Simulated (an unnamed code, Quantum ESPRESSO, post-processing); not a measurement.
# Gate doping of 1T-CdF2, 1 layer, part 4 of 8

Aim: where the induced charge goes and how the bands change when 1T-CdF2, 1 layer is doped by a gate.

Quantum ESPRESSO 7.5; plane-wave DFT, PBE, GBRV ultrasoft pseudopotentials; geometry by the unnamed code with PAW datasets.

So far. Step 3 (Self-consistent run: neutral sheet, no gate): The run needed 16 iterations to bring the estimated error under 1e-07 Ry. Step 6 (Band structure: neutral sheet, no gate): Along this path the valence top lies at Γ and the conduction bottom at Γ. The valence levels at Γ and M lie only 0.02 eV apart, so strain, functional or spin-orbit coupling can change their order.

## 7. SCF with pw.x: charge 0.0128 e against a gate

gate = .true. adds a charged plate at zgate that balances tot_charge; a barrier (block_1 to block_2, block_height) keeps the electrons off it, and dipfield leaves the far side free of field. Negative tot_charge adds electrons. The total energies that the log prints beside a gate are not used here.

The input, g1.in:

```
&control
  prefix = 'g1'
  outdir = './out'
  pseudo_dir = './pseudo'
  calculation = 'scf'
  tprnfor = .true.
  tefield = .true.
  dipfield = .true.
  gate = .true.
/
&system
  ibrav = 0
  nat = 3
  ntyp = 2
  ecutwfc = 40
  ecutrho = 200
  occupations = 'smearing'
  smearing = 'fd'
  degauss = 0.004
  edir = 3
  emaxpos = 0.226352
  eopreg = 0.01
  eamp = 0.0
  zgate = 0.238352
  block = .true.
  block_1 = 0.156161
  block_2 = 0.320542
  block_height = 2.0
  tot_charge = 0.0128
  nbnd = 19
/
&electrons
  conv_thr = 1e-07
  mixing_beta = 0.4
  electron_maxstep = 120
  mixing_mode = 'local-TF'
  startingpot = 'file'
/
ATOMIC_SPECIES
  F   18.9984  f_pbe_v1.4.uspp.F.UPF
  Cd  112.4140  cd_pbe_v1.uspp.F.UPF
CELL_PARAMETERS angstrom
  3.54880963174863 0.00000000000000 0.00000000000000
  -1.77440481587431 3.07335929428921 0.00000000000000
  0.00000000000000 0.00000000000000 24.33380789530000
ATOMIC_POSITIONS crystal
  F   0.666666666667 0.333333333333 0.459002543664
  Cd  -0.000000000000 -0.000000000000 0.499999418800
  F   0.333333333333 0.666666666667 0.540998037536
K_POINTS automatic
  12 12 1 0 0 0
```

On the command line:

```console
$ cp -r out/g0.save out/g1.save
$ OMP_NUM_THREADS=1 mpirun -n 4 pw.x -nk 4 -in g1.in > g1.out
```

The program printed:

```text
[banner, memory and clock lines left out]
Program PWSCF v.7.5 starts
[citation notice left out]

[...]
Message from routine setup:
[...]
bravais-lattice index     =            0
     lattice parameter (alat)  =       6.7063  a.u.
     unit-cell volume          =    1791.0294 (a.u.)^3
     number of atoms/cell      =            3
     number of atomic types    =            2
     number of electrons       =        25.99
     number of Kohn-Sham states=           19
     kinetic-energy cutoff     =      40.0000  Ry
     charge density cutoff     =     200.0000  Ry
     scf convergence threshold =      1.0E-07
     mixing beta               =       0.4000
     number of iterations used =            8  local-TF  mixing
     Exchange-correlation= SLA  PW   PBE  PBE
                           (   1   4   3   4   0   0   0)

[...]
PseudoPot. # 1 for F  read from file:
     ./pseudo/f_pbe_v1.4.uspp.F.UPF
     Pseudo is Ultrasoft, Zval =  7.0
     Generated by new atomic code, or converted to UPF format
     Using radial grid of  799 points,  4 beta functions with:
                l(1) =   0
                l(2) =   0
                l(3) =   1
                l(4) =   1
     Q(r) pseudized with  8 coefficients,  rinner =    0.950   0.950   0.950

     PseudoPot. # 2 for Cd read from file:
     ./pseudo/cd_pbe_v1.uspp.F.UPF
     Pseudo is Ultrasoft + core correction, Zval = 12.0
     Generated by new atomic code, or converted to UPF format
     Using radial grid of  889 points,  6 beta functions with:
                l(1) =   0
                l(2) =   0
                l(3) =   1
                l(4) =   1
                l(5) =   2
                l(6) =   2
     Q(r) pseudized with  6 coefficients,  rinner =    1.000   1.000   1.000
                                                       1.000   1.000

     atomic species   valence    mass     pseudopotential
     F                 7.00    18.99840     F ( 1.00)
     Cd               12.00   112.41400     Cd( 1.00)

      6 Sym. Ops. (no inversion) found

                                    s                        frac. trans.

      isym =  1     identity

 cryst.   s( 1) = (     1          0          0      )
                  (     0          1          0      )
                  (     0          0          1      )

 cart.    s( 1) = (  1.0000000  0.0000000  0.0000000 )
                  (  0.0000000  1.0000000  0.0000000 )
                  (  0.0000000  0.0000000  1.0000000 )

      isym =  2     120 deg rotation - cryst. axis [0,0,1]

 cryst.   s( 2) = (     0          1          0      )
                  (    -1         -1          0      )
                  (     0          0          1      )

 cart.    s( 2) = ( -0.5000000 -0.8660254  0.0000000 )
                  (  0.8660254 -0.5000000  0.0000000 )
                  (  0.0000000  0.0000000  1.0000000 )

      isym =  3     120 deg rotation - cryst. axis [0,0,-1]

 cryst.   s( 3) = (    -1         -1          0      )
                  (     1          0          0      )
                  (     0          0          1      )

 cart.    s( 3) = ( -0.5000000  0.8660254  0.0000000 )
                  ( -0.8660254 -0.5000000  0.0000000 )
                  (  0.0000000  0.0000000  1.0000000 )

      isym =  4     inv. 180 deg rotation - cart. axis [1,0,0]

 cryst.   s( 4) = (    -1          0          0      )
                  (     1          1          0      )
                  (     0          0          1      )

 cart.    s( 4) = ( -1.0000000  0.0000000  0.0000000 )
                  (  0.0000000  1.0000000  0.0000000 )
                  (  0.0000000  0.0000000  1.0000000 )

      isym =  5     inv. 180 deg rotation - cryst. axis [0,1,0]

 cryst.   s( 5) = (     1          1          0      )
                  (     0         -1          0      )
                  (     0          0          1      )

 cart.    s( 5) = (  0.5000000  0.8660254  0.0000000 )
                  (  0.8660254 -0.5000000  0.0000000 )
                  (  0.0000000  0.0000000  1.0000000 )

      isym =  6     inv. 180 deg rotation - cryst. axis [1,1,0]

 cryst.   s( 6) = (     0         -1          0      )
                  (    -1          0          0      )
                  (     0          0          1      )

 cart.    s( 6) = (  0.5000000 -0.8660254  0.0000000 )
                  ( -0.8660254 -0.5000000  0.0000000 )
                  (  0.0000000  0.0000000  1.0000000 )

[...]
number of k points=    19  Fermi-Dirac smearing, width (Ry)=  0.0040
[...]
Dense  grid:    85215 G-vectors     FFT dimensions: (  32,  32, 216)

     Smooth grid:    61415 G-vectors     FFT dimensions: (  27,  27, 192)

     Adding charged plate to compensate the charge of the system - add_gatefield
     see PRB 89, 245406 (2014), works only for 2D systems perpendicular to z
                                i.e. 3rd lattice vector is (0,0,c)

        prefactor of the potential in [Ha a.u.]:     0.002065
               position of the gate within cell:     0.23835
         ion-gate + gate-gate contribution to the total energy:     0.949806
                         gate-gate contribution:     0.000203

        Adding potential to prevent charge spilling into region of the gate
        Potential is linearly increased and decreased within the first/last eopreg of block_size
[...]
Dipole                0.1170 Ry au,          0.2973 Debye
[...]
total energy              =    -211.27243307 Ry
     estimated scf accuracy    <       0.00000766 Ry

     iteration #  6     ecut=    40.00 Ry     beta= 0.40
[...]
[...]
------------------
[...]
negative rho (up, down):  2.235E-02 0.000E+00

[...]
Dipole                0.1158 Ry au,          0.2944 Debye
[...]
total energy              =    -211.27243412 Ry
     estimated scf accuracy    <       0.00000274 Ry

[...]
iteration #  9     ecut=    40.00 Ry     beta= 0.40
[...]
[...]
------------------
[...]
negative rho (up, down):  2.240E-02 0.000E+00

[...]
Dipole                0.1234 Ry au,          0.3137 Debye
[...]
total energy              =    -211.27243361 Ry
     estimated scf accuracy    <       0.00000063 Ry

     iteration # 10     ecut=    40.00 Ry     beta= 0.40
[...]
[...]
------------------
[...]
negative rho (up, down):  2.243E-02 0.000E+00

[...]
Dipole                0.1242 Ry au,          0.3157 Debye
[...]
total energy              =    -211.27243356 Ry
     estimated scf accuracy    <       0.00000031 Ry

     iteration # 11     ecut=    40.00 Ry     beta= 0.40
[...]
[...]
------------------
[...]
negative rho (up, down):  2.245E-02 0.000E+00

[...]
Dipole                0.1250 Ry au,          0.3178 Debye
[...]
total energy              =    -211.27243352 Ry
     estimated scf accuracy    <       0.00000014 Ry

     iteration # 12     ecut=    40.00 Ry     beta= 0.40
[...]
[...]
------------------
[...]
negative rho (up, down):  2.249E-02 0.000E+00

[...]
Dipole                0.1250 Ry au,          0.3178 Debye
[...]
End of self-consistent calculation

          k = 0.0000 0.0000 0.0000 (  7665 PWs)   bands (ev):

   -27.0989 -26.6434 -12.3390 -12.3390 -11.9210 -11.3608 -11.3608  -8.4556
    -8.0865  -8.0865  -7.7255  -6.9018  -6.9018  -3.0621   0.4352   1.4764
     1.9276   2.6484   3.5766

     occupation numbers
     1.0000   1.0000   1.0000   1.0000   1.0000   1.0000   1.0000   1.0000
     1.0000   1.0000   1.0000   0.9731   0.9731   0.0000   0.0000   0.0000
     0.0000   0.0000   0.0000

          k = 0.0000 0.0962 0.0000 (  7671 PWs)   bands (ev):

   -27.0850 -26.6492 -12.3072 -12.2989 -11.8937 -11.3834 -11.3707  -8.6120
    -8.1083  -8.0524  -7.6960  -6.9967  -6.9184  -2.8678   0.5725   1.5883
     2.0385   2.7539   3.6730

     occupation numbers
     1.0000   1.0000   1.0000   1.0000   1.0000   1.0000   1.0000   1.0000
     1.0000   1.0000   1.0000   0.9952   0.9800   0.0000   0.0000   0.0000
     0.0000   0.0000   0.0000

[...]
the Fermi energy is    -6.7065 ev

!    total energy              =    -211.27243346 Ry
     estimated scf accuracy    <       0.00000004 Ry
     smearing contrib. (-TS)   =      -0.00029263 Ry
     internal energy E=F+TS    =    -211.27214084 Ry

     The total energy is F=E-TS. E is the sum of the following terms:
     one-electron contribution =   -1358.32670864 Ry
     hartree contribution      =     689.98777443 Ry
     xc contribution           =     -58.15688918 Ry
     ewald contribution        =     514.27376662 Ry
     electric field correction =       0.00010970 Ry
     gate field correction     =       0.94980623 Ry

     convergence has been achieved in  12 iterations

     negative rho (up, down):  2.249E-02 0.000E+00

     Forces acting on atoms (cartesian axes, Ry/au):

     atom    1 type  1   force =     0.00000000    0.00000000    0.00140743
     atom    2 type  2   force =     0.00000000    0.00000000   -0.00311080
     atom    3 type  1   force =     0.00000000    0.00000000    0.00170337
     The non-local contrib.  to forces
     atom    1 type  1   force =     0.00000000    0.00000000    0.66608716
     atom    2 type  2   force =     0.00000000    0.00000000    0.00313346
     atom    3 type  1   force =     0.00000000    0.00000000   -0.63652920
     The ionic contribution  to forces
     atom    1 type  1   force =    -0.00000000    0.00000000  -29.79439884
     atom    2 type  2   force =     0.00000000   -0.00000000   -0.00042120
     atom    3 type  1   force =     0.00000000   -0.00000000   29.79482005
     The local contribution  to forces
     atom    1 type  1   force =    -0.00000000    0.00000000   29.15853166
     atom    2 type  2   force =     0.00000000    0.00000000    0.03900977
     atom    3 type  1   force =     0.00000000   -0.00000000  -29.13294699
     The core correction contribution to forces
     atom    1 type  1   force =     0.00000000    0.00000000    0.00000000
     atom    2 type  2   force =     0.00000000   -0.00000000    0.00034445
     atom    3 type  1   force =     0.00000000    0.00000000    0.00000000
     The Hubbard contrib.    to forces
     atom    1 type  1   force =     0.00000000    0.00000000    0.00000000
     atom    2 type  2   force =     0.00000000    0.00000000    0.00000000
     atom    3 type  1   force =     0.00000000    0.00000000    0.00000000
     The SCF correction term to forces
     atom    1 type  1   force =     0.00000000    0.00000000   -0.00048024
     atom    2 type  2   force =    -0.00000000    0.00000000   -0.00059855
     atom    3 type  1   force =     0.00000000   -0.00000000   -0.00004889

     Gate contribution to forces:
     atom    1 type  1   force =    -0.00000000    0.00000000   -0.01615109
     atom    2 type  2   force =    -0.00000000    0.00000000   -0.02362420
     atom    3 type  1   force =    -0.00000000    0.00000000   -0.01141038

     Total force =     0.003816     Total SCF correction =     0.000769
     SCF correction compared to forces is large: reduce conv_thr to get better values

[...]
```

Numbers from this step:

```
Fermi energy : -6.707 eV
```

The run needed 12 iterations to bring the estimated error under 1e-07 Ry.

## 8. Density by pp.x

The input, g1.rho.in:

```
&inputpp
  prefix = 'g1'
  outdir = './out'
  filplot = 'g1.rho.dat'
  plot_num = 0
/
```

On the command line:

```console
$ OMP_NUM_THREADS=1 mpirun -n 4 pp.x -in g1.rho.in > g1.rho.out
```

Read from the output:

```
electrons by integration : 25.99 e
```

The density integrates to 25.987 electrons, as the 25.99 of the input ask.

## 9. Potential by pp.x

The potential should show the barrier, the kink at the plate, the step of the dipole correction and a flat far side.

The input, g1.pot.in:

```
&inputpp
  prefix = 'g1'
  outdir = './out'
  filplot = 'g1.pot.dat'
  plot_num = 11
/
```

On the command line:

```console
$ OMP_NUM_THREADS=1 mpirun -n 4 pp.x -in g1.pot.in > g1.pot.out
```

The program printed:

```text
[banner, memory and clock lines left out]
Program POST-PROC v.7.5 starts
[citation notice left out]

[...]
./out/g1.save/

[...]
negative rho (up, down):  2.249E-02 0.000E+00

     Adding external electric field

     Computed dipole along edir(3) :
        Dipole                0.1250 Ry au,          0.3178 Debye
        Dipole field          0.0009 Ry au,

        Potential amp.       -0.0799 Ry
        Total length         45.5244 bohr

     Calling punch_plot, plot_num =  11

     Adding external electric field

     Computed dipole along edir(3) :
        Dipole                0.1250 Ry au,          0.3178 Debye
        Dipole field          0.0009 Ry au,

        Potential amp.       -0.0799 Ry
        Total length         45.5244 bohr

     Writing data to file  g1.pot.dat
     Message from routine chdens:
     namelist plot not found or invalid, exiting
```

Electrostatic potential energy of an electron, with the sawtooth; zero at the Fermi level. The potential energy, planar mean by z:

z (Å), potential energy, planar mean (eV) and a bar from the least value:
```
        0        8.6 ##########
        1        8.6 ##########
        2        8.6 ##########
        3        8.6 ##########
        4       30.2 #########################
        5       35.8 #############################
        6       36.8 ##############################
        7       36.6 ##############################
        8        9.2 ##########
        9        9.0 ##########
       10        8.6 ##########
       11        0.4 ####
       12       -5.0 
       13       -2.9 #
       14        7.8 #########
       15        8.5 ##########
       16        8.6 ##########
       17        8.6 ##########
       18        8.6 ##########
       19        8.6 ##########
       20        8.6 ##########
       21        8.6 ##########
       22        8.6 ##########
       23        8.6 ##########
       24        8.6 ##########
```

## 10. Induced charge

The planar mean oscillates, so the rows of the table below give means over windows of 0.5 Å about each position, cut where the curve ends. Its maxima inside the range that stand out by 2 % of the span (Å: e/Å³): 10.93: -4.2e-4, 11.94: -3.6e-5, 12.84: 6.0e-5. Its minima: 10.59: -6.6e-4, 11.27: -7.5e-4, 12.39: -1.4e-4, 13.18: -3.1e-4.

Table of planar mean by z; means over each step:

```tsv
z (Å)	planar mean (e/Å³)
6.0	-1.8e-8
6.5	-8.7e-8
7.0	-4.3e-7
7.5	-1.7e-6
8.0	-3.9e-6
8.5	-1.0e-5
9.0	-3.3e-5
9.5	-1.1e-4
10.0	-3.1e-4
10.5	-6.0e-4
11.0	-5.6e-4
11.5	-4.0e-4
12.0	-5.2e-5
12.5	-7.1e-5
13.0	-1.0e-4
13.5	-9.0e-5
14.0	-4.4e-6
14.5	6.2e-7
15.0	4.6e-7
15.5	1.3e-7
16.0	2.1e-8
```

Running integral, electrons below z against z:

z (Å), running integral, electrons below z (e/Å²) and a bar from the least value:
```
        6    0.00000 ##############################
        7    0.00000 ##############################
        8    0.00000 ##############################
        9   -0.00002 ##############################
       10   -0.00016 ##########################
       11   -0.00068 #############
       12   -0.00103 ####
       13   -0.00108 ##
       14   -0.00117 
       15   -0.00117 
       16   -0.00117 
       17   -0.00117 
       18   -0.00117 
       19   -0.00117 
       20   -0.00117 
       21   -0.00117 
       22   -0.00117 
       23   -0.00117 
       24   -0.00117
```

(Continued in part 5 of 8.)

[Logs are printed without paths, hosts, clocks, repeated set-up lines and the standing remarks that a program may print on its own settings, such as how far it seeks lower states.]

[Hosts, paths, dates, database ids (printed as entryN), source tags and the programs' standing remarks are cut or masked in the printed files.]

[Maps of the electrostatic potential energy from the unnamed code leave out the sawtooth potential of an applied field or a dipole correction, so their vacuum need not be flat; planar profiles and work functions include it.]
